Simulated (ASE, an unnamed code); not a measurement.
# Convergence of a linear-scaling basis for C(110) slab, H on the bottom face, stepped (132 atoms), part 2 of 2

Wanted: errors and times of a linear-scaling basis for C(110) slab, H on the bottom face, stepped (132 atoms). A setting counts as converged where the r.m.s. difference of forces stays under 1 % of the r.m.s. force.

unnamed code; Kohn-Sham DFT, r2SCAN+D3(BJ), PAW (set soft_2), plane waves.

The cell: 108 C and 24 H. Beside vacuum, support functions can miss their usual error bounds without a warning. The main run has no spin polarisation. Only the Γ point is sampled, in a cell whose shortest periodic width is 10 Å.

So far: The structure; Plane-wave single point.

**3. Distances and neighbours**

These statistics describe the geometry on which the runs were made.

Normalised to the volume that the atoms fill. g(r), total and by pair (bins of 0.1 Å):

```tsv
r (Å)	total	C-C	C-H	H-H
0.95	0.00	0.00	0.00	0.00
1.05	1.04	0.00	3.49	0.00
1.15	0.56	0.00	1.87	0.00
1.25	0.00	0.00	0.00	0.00
1.35	0.00	0.00	0.00	0.00
1.45	0.36	0.55	0.00	0.00
1.55	5.66	8.46	0.00	0.00
1.65	0.24	0.36	0.00	0.00
1.75	0.00	0.00	0.00	0.00
1.85	0.43	0.00	0.00	13.00
1.95	0.10	0.00	0.00	3.19
2.05	0.00	0.00	0.00	0.00
2.15	1.01	0.00	3.41	0.00
2.25	0.19	0.00	0.64	0.00
2.35	0.00	0.00	0.00	0.00
2.45	1.51	2.02	0.04	4.29
2.55	5.80	7.18	1.83	13.80
2.65	0.08	0.03	0.19	0.00
2.75	0.93	0.00	3.13	0.00
2.85	0.17	0.20	0.13	0.00
2.95	3.95	5.88	0.03	0.00
3.05	0.41	0.35	0.59	0.00
3.15	0.02	0.00	0.05	0.00
3.25	0.07	0.00	0.22	0.00
3.35	0.28	0.00	0.93	0.00
3.45	0.41	0.01	1.35	0.20
3.55	1.42	1.83	0.23	3.76
3.65	0.20	0.28	0.00	0.55
3.75	0.00	0.00	0.00	0.00
3.85	1.56	2.31	0.04	0.00
3.95	1.25	0.99	1.92	0.30
4.05	0.14	0.00	0.13	3.22
4.15	0.35	0.00	1.19	0.00
4.25	0.30	0.04	0.91	0.13
4.35	3.45	4.29	1.08	7.79
4.45	0.71	0.64	0.81	1.10
4.55	0.32	0.30	0.40	0.00
4.65	1.90	2.52	0.71	0.00
4.75	0.06	0.02	0.17	0.00
4.85	0.00	0.00	0.01	0.00
4.95	0.41	0.08	1.17	0.19
5.05	1.33	1.49	0.86	2.52
5.15	0.37	0.07	0.89	1.72
5.25	1.69	2.29	0.51	0.00
```

Bonds by pair of elements; cutoffs follow the first minimum of g(r), held within bounds set by covalent radii, and pairs that aren't listed don't count as bonded:

```tsv
pair A-B	cutoff (Å)	bonds	mean length (Å)	spread (Å)	shortest (Å)	B about A	A about B
C-C	1.85	189	1.54	0.03	1.44	3.5	3.5
C-H	1.34	24	1.09	0.03	1.02	0.222	1
```

How many atoms have how many bonded neighbours:

```tsv
element	mean	1	2	3	4
C	3.72	0	6	18	84
H	1	24	0	0	0
```

Bond angles, per cent of each kind in bins of 5°:

```tsv
angle (°)	C-C-C	C-C-H
100–105	0.2	0.0
105–110	64.4	56.9
110–115	35.4	43.1
```

Bond angles (no mean is given where the spread exceeds 20°):

```tsv
angle	count	mean (°)	spread (°)
C-C-C	492	110	1.5
C-C-H	72	110	2
```

Bond length by coordination (bonds to H left out):

```tsv
element	coordination	atoms	mean bond length (Å)
C	2	6	1.54
C	3	18	1.54
C	4	84	1.54
```

First main peaks of g(r), for some of the pairs, lie near 1.54 Å (C-C), 1.09 Å (C-H) and 1.88 Å (H-H). By these cutoffs 78 % of C atoms have 4 and all H atoms have 1 bonded neighbour. The C-C-C angle averages 110° with a spread of 1.5°.

Local excerpt of 11 atoms (numbers count through the whole input) about C90, which has 3 bonded neighbours where the commonest count for C is 4; x, y, z are measured from there.

```tsv
atom	x	y	z	distance (Å)	bonds	Löwdin charge (e)	Fx	Fy	Fz (eV/Å)
C90	0.00	0.00	0.00	0.00	3	0.03	-0.44	-5.18	-0.44
C89	-0.04	0.92	-1.22	1.53	4	0.05	1.44	0.48	0.56
C8	1.25	-0.91	0.02	1.55	3	-0.03	0.56	2.38	-0.76
C64	-1.27	-0.94	-0.01	1.58	3	0.01	0.47	6.71	1.09
C61	-1.28	-1.74	-1.21	2.48	4	0.04	1.24	-3.58	-0.91
C86	0.00	0.00	-2.48	2.48	4	0.02	-0.07	-0.05	-0.24
C26	2.50	0.04	0.02	2.50	4	0.05	-0.45	-2.68	2.08
C24	1.25	1.79	-1.23	2.51	4	0.04	0.02	-0.17	1.48
C88	-1.26	1.81	-1.21	2.52	4	0.05	-1.20	-1.78	0.29
C71	-2.52	-0.01	0.05	2.52	3	-0.03	-0.33	-0.96	-1.38
C5	1.27	-1.79	-1.25	2.53	4	0.04	-0.01	1.04	1.45
```

The column of bonds counts only the pairs C-C within 1.85 Å, C-H within 1.34 Å; other neighbours, such as metal atoms beside each other in a compound, aren't counted, and periodic images can show an atom twice.

**4. Support functions medium**

The cell is solved in localised support functions.

This step: Kohn-Sham DFT, r2SCAN+D3(BJ), PAW (set soft_2), localised support functions (medium) (unnamed code).

Input file input.yaml:

```yaml
crystal:
  lattice:
    - [10.089, 0.0, 0.0]
    - [0.0, 10.701, 0.0]
    - [0.0, 0.0, 15.93448]
  atoms:
    [... the 132 atom lines of step 2 ...]
kpoints:
  mp_grid: { grid: [1, 1, 1] }
hamiltonian:
  xc: r2scan
  dispersion: d3bj
scf:
  occupations: { method: gaussian, width: 0.025 }
  eigensolver: { kind: { support_functions: { accuracy: medium } } }
  mixing: { beta: 0.4 }
  max_iter: 150
output:
  forces: true
  eigenvalues: true
```

Run with:

```sh
$ dft run input.yaml --threads 8 --pin off --max-ram 15872MiB --backend cpu --events-out ev --progress --plain --runs-dir out
```

What it wrote:

```text
Warning: scf.eigensolver.kind.support_functions: disabling space-group detection — the functions' gradient is summed over unrotated k-points, so no spatial operation reduces the k-mesh or symmetrises the density; time reversal is kept, so that k and −k are solved as one point where they differ and the mesh holds both, and exact exchange and, on two spinor components, a DFT+U term hold to it where the run has them: [...]
[...]
settings of this run that can trade accuracy for cost: scf.eigensolver.kind.support_functions [...]
[...]
Crystal: 132 atoms, lattice volume = 1720.325 Å³
Basis set: ecut = 500 eV, 43657 PW (Γ), exchange–correlation on 225×240×360 points (27 copies of the dense FFT grid, shifted against one another)
Bands: 274, of which v1, the nominal top of the filled ones, is band 228 counted from 1 (227 counted from 0)
Symmetry: 1 space group operations
k-points: 1
[...]
SCF iter   1: F=—  HF=-27496.087643 eV  |F-HF|=—  |Δ(HF+E_count)|=         —  Δρ=7.92e-2  dr2=1.03e2  dr2_τ=2.65e1  ethr=1.00e-1
[...]
SCF iter  28: F=—  HF=-27503.761296 eV  |F-HF|=—  |Δ(HF+E_count)|=   4.31e-5  Δρ=3.20e-6  dr2=3.08e-8  dr2_τ=6.28e-8  ethr=1.24e-11  κ⁻¹=2.0e-3(r=7)
SCF iter  29: F=-27503.761339 eV  HF=-27503.761357 eV  |F-HF|=1.78e-5  |Δ(HF+E_count)|=   6.13e-5  Δρ=3.08e-6  dr2=2.29e-8  dr2_τ=1.09e-7  ethr=6.76e-12
SCF 1 converged in 29 iterations: F = -27503.763057 eV  dr2 = 2.29e-8
[...]
SCF converged after 29 iterations
Stability not checked: this state was not tested for a lower state beside it, because the mixer in use, unlike msr1, does not test its closes by its own steps (another_mixer; see scf.mixing.algorithm and scf.lower_state_search)
Free energy (F): -27503.763057 eV
[...]
Internal energy: -27503.727986 eV  (E = F + TS)
E sigma→0 (E₀):  -27503.745521 eV
Entropy (-TS):   -0.035071 eV (-0.266 meV/atom)
Fermi energy:    2.298649 eV
[...]
Σ components = -27503.763057   (vs F -27503.763057, Δ=0.00e0)
--- Forces (eV/Å), atoms counted from 1 ---
  atom   1  C      1.25756929    -2.84171899    -0.06280109
  atom   2  C     -0.67836777     2.70267262     0.99694150
  atom   3  C      1.58086113    -0.90498907    -0.40292276
  atom   4  C     -0.31003080    -0.17139607    -0.88794375
[...]
atom 132  H     -0.29020157     0.27795866     0.02595253
  max |Σ_I F_I| component: 4.90e-3 eV/Å
--- Band table (eV) ---
[...]
```

Run time: 4.1 min. Hardware: 8 threads of Arm Neoverse V1, shared host; peak memory 5.4 GiB.

The program notes that the band table was not solved further than the SCF left it and it switched symmetry off. Further notices: vacuum switching off with vacuum.

Keys that differ from the reference: support_functions.accuracy = "medium", scf.max_iter = 150 and scf.mixing.beta = 0.4.

Forces differ from the reference by 1.5 meV/Å r.m.s., 0.098 % of their size, well within a tolerance of 1 %; the energy by -2.3 meV/atom. It took 4.1 min and 29 cycles; the reference's time can't be set against it, since the two runs asked for unlike analyses.

**5. The ladder side by side**

Differences are against the plane-wave reference (Kohn-Sham DFT, r2SCAN+D3(BJ), PAW (set soft_2), plane waves), whose r.m.s. force component is 1.50 eV/Å. Energies are set beside the reference only for runs with its functional, potentials and electron count. Times are for 8 threads of Arm Neoverse V1, shared host. The reference's time includes the DOS and grids, which some other runs skip.

```tsv
run	Δ force, r.m.s. (meV/Å)	share of r.m.s. force (%)	Δ energy (meV/atom)	cycles	time	host memory (GiB)
reference	-	-	-	28	71 s	4.4
support functions medium	1.47	0.0976	-2.27	29	4.1 min	5.4
```

**6. What came out**

| Quantity | Value |
| --- | --- |
| free energy per atom | -208.3596 eV/atom |
| r.m.s. force component | 1.505 eV/Å |
| wall time of the 2 DFT runs | 5.3 min |

What this shows: Against plane waves at 500 eV, the forces differ by 1.5 meV/Å (0.098 %) with support functions medium. At 132 atoms the run with support functions medium takes roughly 3.5 times the time of plane waves (whose run also made extra analyses, so the like-for-like ratio is larger), in 29 SCF cycles against 28. Differences between support functions and plane waves include what basis error the plane-wave run still has.

3 levels are partly filled, by over 2 % (at Γ alone): no clear gap opens at this level. Levels of broken or missing bonds inside a gap of the host would look the same. By these cutoffs 78 % of C atoms have 4 and all H atoms have 1 bonded neighbour.

Caveats: The geometry was built by rule, was displaced at random and isn't relaxed at this level: its force components are 1.5 eV/Å r.m.s. The slab bears a dipole and has periodic images along its normal, so a spurious field crosses the vacuum.

[Logs are printed without paths, hosts, clocks, repeated set-up lines and the standing remarks that a program may print on its own settings, such as how far it seeks lower states.]

[Hosts, paths, dates, database ids (printed as entryN), source tags and the programs' standing remarks are cut or masked in the printed files.]
